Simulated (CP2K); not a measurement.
# Near-edge X-ray absorption of nitrate by TDDFT, part 2 of 3

Aim: the absorption lines of gas-phase nitrate (N K and O K edges), atom by atom, and how they depend on functional, basis and the core-level correction.

CP2K 2026.2; core excitations of nitrate by linear-response TDDFT with core-valence separation.

So far. Step 2 (Relaxing the start structure): The optimisation converged. Bond lengths (Å): O1–N2 1.278, N2–O3 1.275, N2–O4 1.277. Step 4 (GW2X correction, N K edge): Against PBEh(45%) in aug-cc-pVTZ, the leading line moves by +3.91 eV, to 403.29 eV.

**6. GW2X correction, O K edge**

Level of this step: core excitations by linear-response TDDFT with core-valence separation, all-electron GAPW, PBEh(45%), GW2X correction of the core level (CP2K).

Changed: GW2X switched on. The orbitals of the earlier run with this functional and basis are copied in, so most of the SCF is skipped.

run.inp

```
&GLOBAL
  PROJECT mol
  RUN_TYPE ENERGY
  PRINT_LEVEL LOW
  PREFERRED_DIAG_LIBRARY SCALAPACK
&END GLOBAL
&FORCE_EVAL
  &DFT
    BASIS_SET_FILE_NAME EMSL_BASIS_SETS
    POTENTIAL_FILE_NAME POTENTIAL
    AUTO_BASIS RI_XAS MEDIUM
    CHARGE -1
    &MGRID
      CUTOFF 300
      REL_CUTOFF 50
      NGRIDS 5
    &END MGRID
    &QS
      METHOD GAPW
    &END QS
    &POISSON
      PERIODIC NONE
      PSOLVER WAVELET
    &END POISSON
    &SCF
      SCF_GUESS RESTART
      EPS_SCF 1.0E-07
      MAX_SCF 60
    &END SCF
    &XC
      &XC_FUNCTIONAL
        &HYB_GGA_XC_PBEH
          _BETA 0.45
        &END HYB_GGA_XC_PBEH
      &END XC_FUNCTIONAL
      &HF
        FRACTION 0.45
        &MEMORY
          MAX_MEMORY 3000
        &END MEMORY
      &END HF
    &END XC
    &XAS_TDP
      &DONOR_STATES
        DEFINE_EXCITED BY_INDEX
        ATOM_LIST 1 3
        STATE_TYPES 1s 1s
        N_SEARCH 4
        LOCALIZE
      &END DONOR_STATES
      TAMM_DANCOFF T
      N_EXCITED 30
      GRID O 150 200
      &KERNEL
        RI_REGION 3
        &XC_FUNCTIONAL
          &HYB_GGA_XC_PBEH
            _BETA 0.45
          &END HYB_GGA_XC_PBEH
        &END XC_FUNCTIONAL
        &EXACT_EXCHANGE
          FRACTION 0.45
        &END EXACT_EXCHANGE
      &END KERNEL
      &GW2X
      &END GW2X
    &END XAS_TDP
    &LOCALIZE
    &END LOCALIZE
  &END DFT
  &SUBSYS
    &CELL
      ABC 11 11 11
      PERIODIC NONE
    &END CELL
    &TOPOLOGY
      &CENTER_COORDINATES
      &END CENTER_COORDINATES
    &END TOPOLOGY
    &COORD
      O     1.134245   -0.586490   -0.092093
      N     0.001621   -0.002651    0.000100
      O    -0.060144    1.271342    0.000112
      O    -1.075722   -0.682201    0.091881
    &END COORD
    &KIND O
      BASIS_SET aug-cc-pVTZ
      POTENTIAL ALL
    &END KIND
    &KIND N
      BASIS_SET aug-cc-pVTZ
      POTENTIAL ALL
    &END KIND
  &END SUBSYS
&END FORCE_EVAL
```

Started as:

```console
$ OMP_NUM_THREADS=2 cp2k.psmp -i run.inp -o run.out
```

Numbers of over 12 decimals in the logs are rounded to 6 here.

Log:

```text
 [... SCF ...]
 Total energy:                                              -280.163413
 [...]
  # Start of calculations for donor state of type 1s for atom   1 of kind O
    The following localized MO(s) have been associated with the donor state(s)
    based on the overlap with the components of a minimal STO basis:
                                             Spin   MO index     overlap(sum)
                                                1          1          0.99918
[...]
4                        0.001539
      Final GW2X shift for this donor MO (eV):   2.829672
    Calculations done:
    First singlet XAS excitation energy (eV):                530.076678
    Ionization potentials for XPS (GW2X):                    530.042320
  !===========================================================================!
  !     End of TDDFPT driven X-rays absorption spectroscopy calculations      !
  !===========================================================================!
 ENERGY| Total FORCE_EVAL ( QS ) energy [hartree]           -279.012234
```

The job ended after 22 s (2 threads of Arm Neoverse V2, shared host; peak memory 2.1 GiB; 38 s of CPU time).

The closing ENERGY line (-279.012 Ha) differs from the SCF total energy (-280.163 Ha); it is printed after the GW2X step and isn't used here.

Against PBEh(45%) in aug-cc-pVTZ, the leading lines move by +2.82 eV (O1, to 530.12) and +2.83 eV (O3, to 530.08).

```csv
atom,GW2X shift (eV),core ionisation energy (eV),leading line (eV),term value (eV)
O1,2.82,530.07,530.12,-0.05
O3,2.83,530.04,530.08,-0.04
```

**7. Another functional, N K edge**

Changed: functional from PBEh(45%) to PBEh(60%).

run.inp

```
&GLOBAL
  PROJECT mol
  RUN_TYPE ENERGY
  PRINT_LEVEL LOW
  PREFERRED_DIAG_LIBRARY SCALAPACK
&END GLOBAL
&FORCE_EVAL
  &DFT
    BASIS_SET_FILE_NAME EMSL_BASIS_SETS
    POTENTIAL_FILE_NAME POTENTIAL
    AUTO_BASIS RI_XAS MEDIUM
    CHARGE -1
    &MGRID
      CUTOFF 300
      REL_CUTOFF 50
      NGRIDS 5
    &END MGRID
    &QS
      METHOD GAPW
    &END QS
    &POISSON
      PERIODIC NONE
      PSOLVER WAVELET
    &END POISSON
    &SCF
      SCF_GUESS ATOMIC
      EPS_SCF 1.0E-07
      MAX_SCF 60
    &END SCF
    &XC
      &XC_FUNCTIONAL
        &HYB_GGA_XC_PBEH
          _BETA 0.60
        &END HYB_GGA_XC_PBEH
      &END XC_FUNCTIONAL
      &HF
        FRACTION 0.6
        &MEMORY
          MAX_MEMORY 3000
        &END MEMORY
      &END HF
    &END XC
    &XAS_TDP
      &DONOR_STATES
        DEFINE_EXCITED BY_INDEX
        ATOM_LIST 2
        STATE_TYPES 1s
        N_SEARCH 4
        LOCALIZE
      &END DONOR_STATES
      TAMM_DANCOFF T
      N_EXCITED 30
      GRID N 150 200
      &KERNEL
        RI_REGION 3
        &XC_FUNCTIONAL
          &HYB_GGA_XC_PBEH
            _BETA 0.60
          &END HYB_GGA_XC_PBEH
        &END XC_FUNCTIONAL
        &EXACT_EXCHANGE
          FRACTION 0.6
        &END EXACT_EXCHANGE
      &END KERNEL
    &END XAS_TDP
    &LOCALIZE
    &END LOCALIZE
  &END DFT
  &SUBSYS
    &CELL
      ABC 11 11 11
      PERIODIC NONE
    &END CELL
    &TOPOLOGY
      &CENTER_COORDINATES
      &END CENTER_COORDINATES
    &END TOPOLOGY
    &COORD
      O     1.134245   -0.586490   -0.092093
      N     0.001621   -0.002651    0.000100
      O    -0.060144    1.271342    0.000112
      O    -1.075722   -0.682201    0.091881
    &END COORD
    &KIND O
      BASIS_SET aug-cc-pVTZ
      POTENTIAL ALL
    &END KIND
    &KIND N
      BASIS_SET aug-cc-pVTZ
      POTENTIAL ALL
    &END KIND
  &END SUBSYS
&END FORCE_EVAL
```

Log:

```text
 [... SCF ...]
 Total energy:                                              -280.150184
 [...]
  # Start of calculations for donor state of type 1s for atom   2 of kind N
    The following localized MO(s) have been associated with the donor state(s)
    based on the overlap with the components of a minimal STO basis:
                                             Spin   MO index     overlap(sum)
                                                1          4          0.99961
    The next best overlap for spin 1 is 0.00000 for MO with index    1
    Mulliken population analysis retricted to the associated MO(s) yields:
                                                  Spin  MO index     charge
                                                     1         4      1.000
    Calculations done:
    First singlet XAS excitation energy (eV):                403.657697
  !===========================================================================!
  !     End of TDDFPT driven X-rays absorption spectroscopy calculations      !
  !===========================================================================!
 ENERGY| Total FORCE_EVAL ( QS ) energy [hartree]           -280.150184
```

Elapsed: 36 s, on 2 threads; peak memory 1.9 GiB; 65 s of CPU time.

Against PBEh(45%) in aug-cc-pVTZ, the leading line moves by +4.28 eV, to 403.66 eV; the strength of N2's goes from 0.0778 to 0.0875. The next line of N2 over the strength cut lies 8.46 eV higher, against 6.40.

**8. Another functional, O K edge**

Changed: functional from PBEh(45%) to PBE0.

run.inp

```
&GLOBAL
  PROJECT mol
  RUN_TYPE ENERGY
  PRINT_LEVEL LOW
  PREFERRED_DIAG_LIBRARY SCALAPACK
&END GLOBAL
&FORCE_EVAL
  &DFT
    BASIS_SET_FILE_NAME EMSL_BASIS_SETS
    POTENTIAL_FILE_NAME POTENTIAL
    AUTO_BASIS RI_XAS MEDIUM
    CHARGE -1
    &MGRID
      CUTOFF 300
      REL_CUTOFF 50
      NGRIDS 5
    &END MGRID
    &QS
      METHOD GAPW
    &END QS
    &POISSON
      PERIODIC NONE
      PSOLVER WAVELET
    &END POISSON
    &SCF
      SCF_GUESS ATOMIC
      EPS_SCF 1.0E-07
      MAX_SCF 60
    &END SCF
    &XC
      &XC_FUNCTIONAL
        &HYB_GGA_XC_PBEH
        &END HYB_GGA_XC_PBEH
      &END XC_FUNCTIONAL
      &HF
        FRACTION 0.25
        &MEMORY
          MAX_MEMORY 3000
        &END MEMORY
      &END HF
    &END XC
    &XAS_TDP
      &DONOR_STATES
        DEFINE_EXCITED BY_INDEX
        ATOM_LIST 1 3
        STATE_TYPES 1s 1s
        N_SEARCH 4
        LOCALIZE
      &END DONOR_STATES
      TAMM_DANCOFF T
      N_EXCITED 30
      GRID O 150 200
      &KERNEL
        RI_REGION 3
        &XC_FUNCTIONAL
          &HYB_GGA_XC_PBEH
          &END HYB_GGA_XC_PBEH
        &END XC_FUNCTIONAL
        &EXACT_EXCHANGE
          FRACTION 0.25
        &END EXACT_EXCHANGE
      &END KERNEL
    &END XAS_TDP
    &LOCALIZE
    &END LOCALIZE
  &END DFT
  &SUBSYS
    &CELL
      ABC 11 11 11
      PERIODIC NONE
    &END CELL
    &TOPOLOGY
      &CENTER_COORDINATES
      &END CENTER_COORDINATES
    &END TOPOLOGY
    &COORD
      O     1.134245   -0.586490   -0.092093
      N     0.001621   -0.002651    0.000100
      O    -0.060144    1.271342    0.000112
      O    -1.075722   -0.682201    0.091881
    &END COORD
    &KIND O
      BASIS_SET aug-cc-pVTZ
      POTENTIAL ALL
    &END KIND
    &KIND N
      BASIS_SET aug-cc-pVTZ
      POTENTIAL ALL
    &END KIND
  &END SUBSYS
&END FORCE_EVAL
```

Log:

```text
 [... SCF ...]
 Total energy:                                              -280.185970
 [...]
  # Start of calculations for donor state of type 1s for atom   1 of kind O
    The following localized MO(s) have been associated with the donor state(s)
    based on the overlap with the components of a minimal STO basis:
                                             Spin   MO index     overlap(sum)
                                                1          1          0.99912
[...]
Mulliken population analysis retricted to the associated MO(s) yields:
                                                  Spin  MO index     charge
                                                     1         3      1.000
    Calculations done:
    First singlet XAS excitation energy (eV):                519.036630
  !===========================================================================!
  !     End of TDDFPT driven X-rays absorption spectroscopy calculations      !
  !===========================================================================!
 ENERGY| Total FORCE_EVAL ( QS ) energy [hartree]           -280.185970
```

Elapsed: 41 s, on 2 threads; peak memory 1.9 GiB.

Against PBEh(45%) in aug-cc-pVTZ, the leading lines move by -8.22 eV (O1, to 519.08) and -8.21 eV (O3, to 519.04); the strength of O1's goes from 0.0280 to 0.0214. The next line of O1 over the strength cut lies 2.58 eV higher, against 3.76.

**9. Another basis, N K edge**

Changed: basis from aug-cc-pVTZ to pc-1.

run.inp

```
&GLOBAL
  PROJECT mol
  RUN_TYPE ENERGY
  PRINT_LEVEL LOW
  PREFERRED_DIAG_LIBRARY SCALAPACK
&END GLOBAL
&FORCE_EVAL
  &DFT
    BASIS_SET_FILE_NAME EMSL_BASIS_SETS
    POTENTIAL_FILE_NAME POTENTIAL
    AUTO_BASIS RI_XAS MEDIUM
    CHARGE -1
    &MGRID
      CUTOFF 300
      REL_CUTOFF 50
      NGRIDS 5
    &END MGRID
    &QS
      METHOD GAPW
    &END QS
    &POISSON
      PERIODIC NONE
      PSOLVER WAVELET
    &END POISSON
    &SCF
      SCF_GUESS ATOMIC
      EPS_SCF 1.0E-07
      MAX_SCF 60
    &END SCF
    &XC
      &XC_FUNCTIONAL
        &HYB_GGA_XC_PBEH
          _BETA 0.45
        &END HYB_GGA_XC_PBEH
      &END XC_FUNCTIONAL
      &HF
        FRACTION 0.45
        &MEMORY
          MAX_MEMORY 3000
        &END MEMORY
      &END HF
    &END XC
    &XAS_TDP
      &DONOR_STATES
        DEFINE_EXCITED BY_INDEX
        ATOM_LIST 2
        STATE_TYPES 1s
        N_SEARCH 4
        LOCALIZE
      &END DONOR_STATES
      TAMM_DANCOFF T
      N_EXCITED 30
      GRID N 150 200
      &KERNEL
        RI_REGION 3
        &XC_FUNCTIONAL
          &HYB_GGA_XC_PBEH
            _BETA 0.45
          &END HYB_GGA_XC_PBEH
        &END XC_FUNCTIONAL
        &EXACT_EXCHANGE
          FRACTION 0.45
        &END EXACT_EXCHANGE
      &END KERNEL
    &END XAS_TDP
    &LOCALIZE
    &END LOCALIZE
  &END DFT
  &SUBSYS
    &CELL
      ABC 11 11 11
      PERIODIC NONE
    &END CELL
    &TOPOLOGY
      &CENTER_COORDINATES
      &END CENTER_COORDINATES
    &END TOPOLOGY
    &COORD
      O     1.134245   -0.586490   -0.092093
      N     0.001621   -0.002651    0.000100
      O    -0.060144    1.271342    0.000112
      O    -1.075722   -0.682201    0.091881
    &END COORD
    &KIND O
      BASIS_SET pc-1
      POTENTIAL ALL
    &END KIND
    &KIND N
      BASIS_SET pc-1
      POTENTIAL ALL
    &END KIND
  &END SUBSYS
&END FORCE_EVAL
```

Log:

```text
 [... SCF ...]
 Total energy:                                              -279.982586
 [...]
  # Start of calculations for donor state of type 1s for atom   2 of kind N
    The following localized MO(s) have been associated with the donor state(s)
    based on the overlap with the components of a minimal STO basis:
                                             Spin   MO index     overlap(sum)
                                                1          4          0.99935
    The next best overlap for spin 1 is 0.00000 for MO with index    1
    Mulliken population analysis retricted to the associated MO(s) yields:
                                                  Spin  MO index     charge
                                                     1         4      1.000
    Calculations done:
    First singlet XAS excitation energy (eV):                399.061889
  !===========================================================================!
  !     End of TDDFPT driven X-rays absorption spectroscopy calculations      !
  !===========================================================================!
 ENERGY| Total FORCE_EVAL ( QS ) energy [hartree]           -279.982586
```

The job ended after 13 s (2 threads; peak memory 0.99 GiB).

Against PBEh(45%) in aug-cc-pVTZ, the leading line moves by -0.32 eV, to 399.06 eV. The next line of N2 over the strength cut lies 9.72 eV higher, against 6.40.

```csv
atom,energy (eV),states,"strength, one atom"
N2 (bonded to 3 O),399.06,1,0.0783
,408.78,1,0.0973
,408.86,1,0.0981
,419.02,1,0.0594
```

(Part 2 of 3 ends here.)

[Banner, clock and machine lines of the logs are left out without a mark of their own.]

[Logs are printed without paths, hosts, clocks, repeated set-up lines and the standing remarks that a program may print on its own settings, such as how far it seeks lower states.]

[Hosts, paths, dates, database ids (printed as entryN), source tags and the programs' standing remarks are cut or masked in the printed files.]
